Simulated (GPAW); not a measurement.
# 1T-TiS2 monolayer in an electric field

Wanted: the out-of-plane polarisability of 1T-TiS2 monolayer.

Main program and level: GPAW 26.7.0; GPAW, PAW setups; layer in a repeated cell with vacuum, relaxation of atoms and in-plane cell, in the first sound run; inputs show where later runs differ.

Report form: the programs' logs are mostly left out.

### Step 1. The structure

The cell holds 3 atoms: 2 S and 1 Ti. Its edges and angles: a = 3.410 Å, b = 3.410 Å, c = 21.114 Å, α = 90.0°, β = 90.0°, γ = 120.0°. Vacuum lies along c.

### Step 2. Relaxation

The atoms are relaxed first, since the surface dipole, and with it the work function, follows the positions of the outer layers.

run.py reads:

```python
import json
import numpy as np
from ase import Atoms
from ase.filters import FrechetCellFilter
from ase.optimize import BFGS
from gpaw import GPAW, PW

slab = Atoms(
    ['S', 'Ti', 'S'],
    positions=[
        [1.70500, 0.98438, 9.00000],
        [0.00000, 0.00000, 10.55694],
        [-0.00000, 1.96876, 12.11388]],
    cell=[[3.41, 0.0, 0.0], [-1.705, 2.95315, 0.0], [0.0, 0.0, 21.1139]],
    pbc=[True, True, True])

slab.calc = GPAW(mode=PW(600), xc='PBE', kpts={'size': (9, 9, 1), 'gamma': True},
                 occupations={'name': 'fermi-dirac', 'width': 0.05}, nbands='160%',
                 convergence={'density': 1e-05}, maxiter=200,
                 symmetry={'tolerance': 1e-3}, txt='slab.txt')
result = {}
# The in-plane cell is free; stress needs a cell that repeats along all three vectors
path = []
opt = BFGS(FrechetCellFilter(slab, mask=[1, 1, 0, 0, 0, 1]), maxstep=0.2)
opt.attach(lambda: path.append((slab.get_potential_energy(), slab.positions.tolist(), slab.get_forces().tolist())))
result['relaxed'] = bool(opt.run(fmax=0.02, steps=45))
result['path'] = path
result['cell'] = slab.cell.tolist()
print('in-plane lattice', slab.cell.cellpar().round(4)[[0, 1, 5]])
energy = slab.get_potential_energy()
fermi = slab.calc.get_fermi_level()
v = slab.calc.get_electrostatic_potential().mean((0, 1)) - fermi
n = slab.calc.get_pseudo_density().mean((0, 1))
L = slab.cell[2, 2]
z = np.arange(len(v)) * L / len(v)
low, high = slab.positions[:, 2].min(), slab.positions[:, 2].max()
below, above = np.interp([low - 6.8, high + 6.8], z, v)
slopes = [np.interp(x, z, np.gradient(v, z)) for x in (low - 6.8, high + 6.8)]
eps = np.array([[slab.calc.get_eigenvalues(k, s) for k in range(len(slab.calc.get_ibz_k_points()))]
                for s in range(slab.calc.get_number_of_spins())]) - fermi
top, bottom = eps[eps < 0].max(), eps[eps > 0].min()
dipole = slab.get_dipole_moment()[2]
print(f'energy {energy:.4f} eV, Fermi level {fermi:.4f} eV, dipole {dipole:.5f} e A')
print(f'potential 6.8 A off the faces, from the Fermi level: lower {below:.4f} eV, upper {above:.4f} eV')
print(f'slope of the potential there: lower {slopes[0]:.5f}, upper {slopes[1]:.5f} eV/A')
print(f'nearest levels on the mesh: {top:.4f} and {bottom:.4f} eV')
print('magnetic moment', round(slab.get_magnetic_moment(), 3))
result.update(energy=energy, fermi=fermi, dipole=dipole, below=below, above=above, slopes=slopes, edges=[top, bottom],
              z=z.tolist(), v=v.tolist(), n=n.tolist(), positions=slab.positions.tolist(),
              forces=slab.get_forces(apply_constraint=False).tolist(), moments=slab.get_magnetic_moments().tolist())
json.dump(result, open('result.json', 'w'))
```

Started as:

```
OMP_NUM_THREADS=1 OPENBLAS_NUM_THREADS=1 python run.py
```

The job ended after 3.3 min (1 thread of Arm Neoverse V1, shared host; peak memory 0.31 GiB).

Numbers from this step:

- dipole along the normal: -1.90e-4 e·Å
- levels nearest the Fermi level on the mesh: -0.5464, 0.01542 eV from the Fermi level

The electrostatic potential energy of an electron (without an applied field's), less the Fermi level, planar mean by z:

```csv
z (Å),"electrostatic potential energy of an electron (without an applied field's), less the Fermi level, planar mean (eV)"
0,5.78
1,5.78
2,5.78
3,5.78
4,5.78
5,5.78
6,5.78
7,5.73
8,4.53
9,-13.9
10,-6.63
11,-8.30
12,-15.6
13,3.98
14,5.71
15,5.78
16,5.78
17,5.78
18,5.78
19,5.78
20,5.78
21,5.78
```

Table of pseudo valence density, planar mean by z:

z (Å), pseudo valence density, planar mean (e/Å³) and a bar:
```
      5.5       0.00 
      6.0       0.00 
      6.5       0.00 
      7.0       0.00 
      7.5       0.01 
      8.0       0.07 ##
      8.5       0.26 #######
      9.0       0.36 #########
      9.5       0.44 ###########
     10.0       0.53 ##############
     10.5       1.18 ##############################
     11.0       0.67 #################
     11.5       0.43 ###########
     12.0       0.36 #########
     12.5       0.31 ########
     13.0       0.10 ###
     13.5       0.02 #
     14.0       0.00 
     14.5       0.00 
     15.0       0.00 
     15.5       0.00
```

The relaxation lowered the energy of the cell by 0.195 eV (energies extrapolated to zero smearing; the optimiser's log prints free energies). The largest force left on a free atom is 0.0096 eV/Å.

### Step 3. Plane waves, PBE

With the geometry fixed, the planar mean of the potential gives the vacuum level on each side.

This step: GPAW, PAW setups; slab in vacuum (GPAW 26.7.0).

The cell differs from the one that the last finished run ended in (c 21.114 → 20.854 Å).

run.py, as its differences from that of step 2:

```diff
@@ -3,4 +3,2 @@
 from ase import Atoms
-from ase.filters import FrechetCellFilter
-from ase.optimize import BFGS
 from gpaw import GPAW, PW
@@ -10,21 +8,14 @@
     positions=[
-        [1.70500, 0.98438, 9.00000],
-        [0.00000, 0.00000, 10.55694],
-        [-0.00000, 1.96876, 12.11388]],
-    cell=[[3.41, 0.0, 0.0], [-1.705, 2.95315, 0.0], [0.0, 0.0, 21.1139]],
-    pbc=[True, True, True])
+        [1.70414, 0.98388, 9.00000],
+        [0.00000, -0.00000, 10.42712],
+        [-0.00000, 1.96777, 11.85425]],
+    cell=[[3.40828, 0.0, 0.0], [-1.70414, 2.95166, 0.0], [0.0, 0.0, 20.8542]],
+    pbc=[True, True, False])
 
-slab.calc = GPAW(mode=PW(600), xc='PBE', kpts={'size': (9, 9, 1), 'gamma': True},
+slab.calc = GPAW(mode=PW(400), xc='PBE', kpts={'size': (9, 9, 1), 'gamma': True},
                  occupations={'name': 'fermi-dirac', 'width': 0.05}, nbands='160%',
                  convergence={'density': 1e-05}, maxiter=200,
+                 poissonsolver={'dipolelayer': 'xy'},
                  symmetry={'tolerance': 1e-3}, txt='slab.txt')
 result = {}
-# The in-plane cell is free; stress needs a cell that repeats along all three vectors
-path = []
-opt = BFGS(FrechetCellFilter(slab, mask=[1, 1, 0, 0, 0, 1]), maxstep=0.2)
-opt.attach(lambda: path.append((slab.get_potential_energy(), slab.positions.tolist(), slab.get_forces().tolist())))
-result['relaxed'] = bool(opt.run(fmax=0.02, steps=45))
-result['path'] = path
-result['cell'] = slab.cell.tolist()
-print('in-plane lattice', slab.cell.cellpar().round(4)[[0, 1, 5]])
 energy = slab.get_potential_energy()
```

It took 18 s on 1 thread; peak memory 0.18 GiB.

Numbers from this step:

```yaml
dipole_along_the_normal: 4.52e-4 e·Å
levels_nearest_the_fermi_level_on_the_mesh: -0.5474, 0.01380 eV from the Fermi level
upper_work_function: 5.780 eV
lower_work_function: 5.788 eV
```

The electrostatic potential energy of an electron (without an applied field's), less the Fermi level, planar mean by z:

```csv
z (Å),"electrostatic potential energy of an electron (without an applied field's), less the Fermi level, planar mean (eV)"
0.0,5.78
0.5,5.79
1.0,5.79
1.5,5.79
2.0,5.79
2.5,5.79
3.0,5.79
3.5,5.79
4.0,5.79
4.5,5.79
5.0,5.79
5.5,5.79
6.0,5.78
6.5,5.77
7.0,5.71
7.5,5.40
8.0,3.88
8.5,-2.89
9.0,-15.6
9.5,-6.69
10.0,-8.59
10.5,-14.1
11.0,-6.48
11.5,-9.33
12.0,-13.4
12.5,0.0525
13.0,4.58
13.5,5.54
14.0,5.73
14.5,5.77
15.0,5.78
15.5,5.78
16.0,5.78
16.5,5.78
17.0,5.78
17.5,5.78
18.0,5.78
18.5,5.78
19.0,5.78
19.5,5.78
20.0,5.78
20.5,5.78
```

The pseudo valence density, planar mean by z:

z (Å), pseudo valence density, planar mean (e/Å³) and a bar:
```
        5       0.00 
        6       0.00 
        7       0.00 
        8       0.11 #####
        9       0.37 ################
       10       0.67 ##############################
       11       0.53 ########################
       12       0.36 ################
       13       0.07 ###
       14       0.00 
       15       0.00 
       16       0.00
```

The potential is flat to 3.0e-5 eV/Å where it is read, so the vacuum is wide enough.

### Step 4. Field on

A uniform field along the normal polarises the slab; the atoms stay fixed, so this is the electronic response alone.

run.py, as its differences from that of step 3:

```diff
@@ -4,2 +4,3 @@
 from gpaw import GPAW, PW
+from gpaw.external import ConstantElectricField
 
@@ -18,2 +19,3 @@
                  poissonsolver={'dipolelayer': 'xy'},
+                 external=ConstantElectricField(-0.2, [0, 0, 1]),
                  symmetry={'tolerance': 1e-3}, txt='slab.txt')
```

The job ended after 60 s (1 thread; peak memory 0.25 GiB).

Numbers from this step:

* dipole along the normal: -0.05360 e·Å
* levels nearest the Fermi level on the mesh: -0.5475, 0.01370 eV from the Fermi level
* potential below the slab, the applied field's own ramp left out: 5.304 eV from the Fermi level
* potential above the slab, the applied field's own ramp left out: 6.268 eV from the Fermi level

Table of electrostatic potential energy of an electron (without an applied field's), less the Fermi level, planar mean by z:

z (Å), electrostatic potential energy of an electron (without an applied field's), less the Fermi level, planar mean (eV) and a bar from the least value:
```
        0        5.8 #############################
        1        5.3 #############################
        2        5.3 #############################
        3        5.3 #############################
        4        5.3 #############################
        5        5.3 #############################
        6        5.3 #############################
        7        5.2 #############################
        8        3.5 ##########################
        9      -15.9 
       10       -8.7 ##########
       11       -6.4 #############
       12      -13.1 ####
       13        5.0 ############################
       14        6.2 ##############################
       15        6.3 ##############################
       16        6.3 ##############################
       17        6.3 ##############################
       18        6.3 ##############################
       19        6.3 ##############################
       20        6.3 ##############################
```

Force by atom:

```csv
atom,x (eV/Å),y (eV/Å),z (eV/Å),size
S1,0.0000,0.0000,0.0310,0.0310
Ti2,0.0000,0.0000,-0.0586,0.0586
S3,0.0000,0.0000,0.0276,0.0276
```

The dipole is now -0.0536 e Å, against 4.5e-4 in the run without a field.

### Step 5. In a field

run.py, as its differences from that of step 4:

```diff
@@ -19,3 +19,3 @@
                  poissonsolver={'dipolelayer': 'xy'},
-                 external=ConstantElectricField(-0.2, [0, 0, 1]),
+                 external=ConstantElectricField(-0.1, [0, 0, 1]),
                  symmetry={'tolerance': 1e-3}, txt='slab.txt')
```

Wall time 67 s (1 thread); peak memory 0.25 GiB.

This step gave:

| Item | Value |
| --- | --- |
| dipole along the normal | -0.02679 e·Å |
| levels nearest the Fermi level on the mesh | -0.5474, 0.01378 eV from the Fermi level |
| potential below the slab, the applied field's own ramp left out | 5.544 eV from the Fermi level |
| potential above the slab, the applied field's own ramp left out | 6.026 eV from the Fermi level |

The electrostatic potential energy of an electron (without an applied field's), less the Fermi level, planar mean by z:

```csv
z (Å),"electrostatic potential energy of an electron (without an applied field's), less the Fermi level, planar mean (eV)"
0,5.78
1,5.54
2,5.54
3,5.54
4,5.54
5,5.54
6,5.54
7,5.47
8,3.67
9,-15.7
10,-8.63
11,-6.42
12,-13.3
13,4.81
14,5.97
15,6.02
16,6.03
17,6.03
18,6.03
19,6.03
20,6.03
```

The dipole is now -0.0268 e Å, against 4.5e-4 in the run without a field.

### Step 6. In a field

run.py, as its differences from that of step 5:

```diff
@@ -19,3 +19,3 @@
                  poissonsolver={'dipolelayer': 'xy'},
-                 external=ConstantElectricField(-0.1, [0, 0, 1]),
+                 external=ConstantElectricField(-0.05, [0, 0, 1]),
                  symmetry={'tolerance': 1e-3}, txt='slab.txt')
```

The job ended after 66 s (1 thread; peak memory 0.25 GiB).

The electrostatic potential energy of an electron (without an applied field's), less the Fermi level, planar mean by z:

```csv
z (Å),"electrostatic potential energy of an electron (without an applied field's), less the Fermi level, planar mean (eV)"
0,5.78
1,5.66
2,5.66
3,5.66
4,5.66
5,5.66
6,5.66
7,5.59
8,3.77
9,-15.7
10,-8.61
11,-6.45
12,-13.4
13,4.70
14,5.85
15,5.90
16,5.90
17,5.91
18,5.91
19,5.91
20,5.91
```

### Step 7. Field on

run.py, as its differences from that of step 6:

```diff
@@ -19,3 +19,3 @@
                  poissonsolver={'dipolelayer': 'xy'},
-                 external=ConstantElectricField(-0.05, [0, 0, 1]),
+                 external=ConstantElectricField(0.05, [0, 0, 1]),
                  symmetry={'tolerance': 1e-3}, txt='slab.txt')
```

Elapsed: 66 s, on 1 thread; peak memory 0.25 GiB.

### Step 8. Field on

run.py, as its differences from that of step 7:

```diff
@@ -19,3 +19,3 @@
                  poissonsolver={'dipolelayer': 'xy'},
-                 external=ConstantElectricField(0.05, [0, 0, 1]),
+                 external=ConstantElectricField(0.1, [0, 0, 1]),
                  symmetry={'tolerance': 1e-3}, txt='slab.txt')
```

The job ended after 66 s (1 thread; peak memory 0.25 GiB).

The electrostatic potential energy of an electron (without an applied field's), less the Fermi level, planar mean by z:

```csv
z (Å),"electrostatic potential energy of an electron (without an applied field's), less the Fermi level, planar mean (eV)"
0.0,5.78
0.5,6.03
1.0,6.03
1.5,6.03
2.0,6.03
2.5,6.03
3.0,6.03
3.5,6.03
4.0,6.03
4.5,6.03
5.0,6.03
5.5,6.02
6.0,6.02
6.5,6.01
7.0,5.94
7.5,5.63
8.0,4.09
8.5,-2.71
9.0,-15.5
9.5,-6.61
10.0,-8.55
10.5,-14.2
11.0,-6.53
11.5,-9.44
12.0,-13.6
12.5,-0.136
13.0,4.37
13.5,5.31
14.0,5.50
14.5,5.53
15.0,5.54
15.5,5.54
16.0,5.54
16.5,5.54
17.0,5.54
17.5,5.54
18.0,5.54
18.5,5.54
19.0,5.54
19.5,5.54
20.0,5.54
20.5,5.57
```

The dipole is now 0.0268 e Å, against 4.5e-4 in the run without a field.

### Step 9. Field on

run.py, as its differences from that of step 8:

```diff
@@ -19,3 +19,3 @@
                  poissonsolver={'dipolelayer': 'xy'},
-                 external=ConstantElectricField(0.1, [0, 0, 1]),
+                 external=ConstantElectricField(0.2, [0, 0, 1]),
                  symmetry={'tolerance': 1e-3}, txt='slab.txt')
```

Run time: 62 s. Hardware: 1 thread; peak memory 0.25 GiB.

The dipole is now 0.0536 e Å, against 4.5e-4 in the run without a field.

### Step 10. In a field

run.py, as its differences from that of step 9:

```diff
@@ -19,3 +19,3 @@
                  poissonsolver={'dipolelayer': 'xy'},
-                 external=ConstantElectricField(0.2, [0, 0, 1]),
+                 external=ConstantElectricField(0.3, [0, 0, 1]),
                  symmetry={'tolerance': 1e-3}, txt='slab.txt')
```

Run time: 58 s. Hardware: 1 thread; peak memory 0.25 GiB.

The dipole is now 0.0804 e Å, against 4.5e-4 in the run without a field.

### Step 11. The series

The members are put on one axis.

This step: induced dipole against applied field (GPAW 26.7.0).

The dipole along the normal by field:

```csv
field (V/Å),dipole along the normal (e·Å)
-0.200,-0.0536
-0.100,-0.0268
-0.050,-0.0134
0.000,4.5e-4
0.050,0.0134
0.100,0.0268
0.200,0.0536
0.300,0.0804
```

### Step 12. What came out

| Item | Value |
| --- | --- |
| work function, upper and lower face | 5.780 and 5.788 eV |
| dipole along the normal | 4.5e-4 e Å |
| induced dipole per field | 0.268 e Å per V/Å |
| out-of-plane polarisability per area, α/(ε0 A) | 4.82 Å |

The field induces 0.268 e Å per V/Å, a polarisable thickness α/(ε0 A) of 4.82 Å beside 2.85 Å between the outermost nuclei. A perfect conductor would give the distance between its two image planes; a dielectric of thickness t gives t(1 - 1/ε). The induced dipole is linear in the field over this range. The small printed dipole stands for a step of -8.1 meV from the lower to the upper face, and the probes find -8.1 meV; values this small are near the numerical noise of both. A level lies at the Fermi level, so the layer came out without a gap at this level of theory, however far the next level lies. The runs had no spin polarisation, so a magnetic state, which thin layers of d-metal atoms can have, wasn't tested. The layer's cell and atoms come from the relaxation; spin-orbit coupling and temperature are left out.

[Logs are printed without paths, hosts, clocks, repeated set-up lines and the standing remarks that a program may print on its own settings, such as how far it seeks lower states.]

[Hosts, paths, dates, database ids (printed as entryN), source tags and the programs' standing remarks are cut or masked in the printed files.]
